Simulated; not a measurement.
Entries from a set of simulations; values are calculated unless marked as measured.

```xyz
7
Lattice="3.387 0.000 0.000 -1.693 2.933 0.000 0.000 0.000 27.428" Properties=species:S:1:pos:R:3 subject="WSi2P4 monolayer in a perpendicular field" method="plane-wave DFT, PBEsol-D3(BJ), built-in PAW (set soft_1); PAW set soft_1 (and 3 further levels or steps)" program="unnamed code" settings_of_one_run="cutoff 420 eV, 18×18×1 k-mesh, smearing width 0.02585 eV, 1 layers, stack WSi2P4 monolayer, PAW set soft 1" cost="11 runs, 7.2 min in all on 4 threads of Intel Xeon Platinum 8259CL at 2.50GHz (Skylake/Cascade Lake), shared host (the runs of this entry)" notes="The program’s warnings: xc potential rough in thin density. Semilocal functionals give gaps that are too small, and excitons are not included. Spin-orbit coupling is left out, which matters for the bands of elements this heavy. The outer anions sit over the metal atoms, one of several polytypes of such layers and not the lowest for every compound." gap_without_field="0.994 eV" ionisation_energy_upper_face="5.31 eV" electron_affinity_upper_face="4.31 eV" equivalent_conductor_thickness_atoms_held="11.3 Å" equivalent_conductor_thickness_atoms_relaxed="11.4 Å"
P     0.000    0.000    9.000
Si    0.000    1.955   10.051
P     0.000    1.955   12.281
W     0.000    0.000   13.714
P     0.000    1.955   15.147
Si    0.000    1.955   17.377
P     0.000    0.000   18.428
```

[Logs are printed without paths, hosts, clocks, repeated set-up lines and the standing remarks that a program may print on its own settings, such as how far it seeks lower states.]

[Hosts, paths, dates, database ids (printed as entryN), source tags and the programs' standing remarks are cut or masked in the printed files.]

[Maps of the electrostatic potential energy from the program leave out the sawtooth potential of an applied field or a dipole correction, so their vacuum need not be flat; planar profiles and work functions include it.]
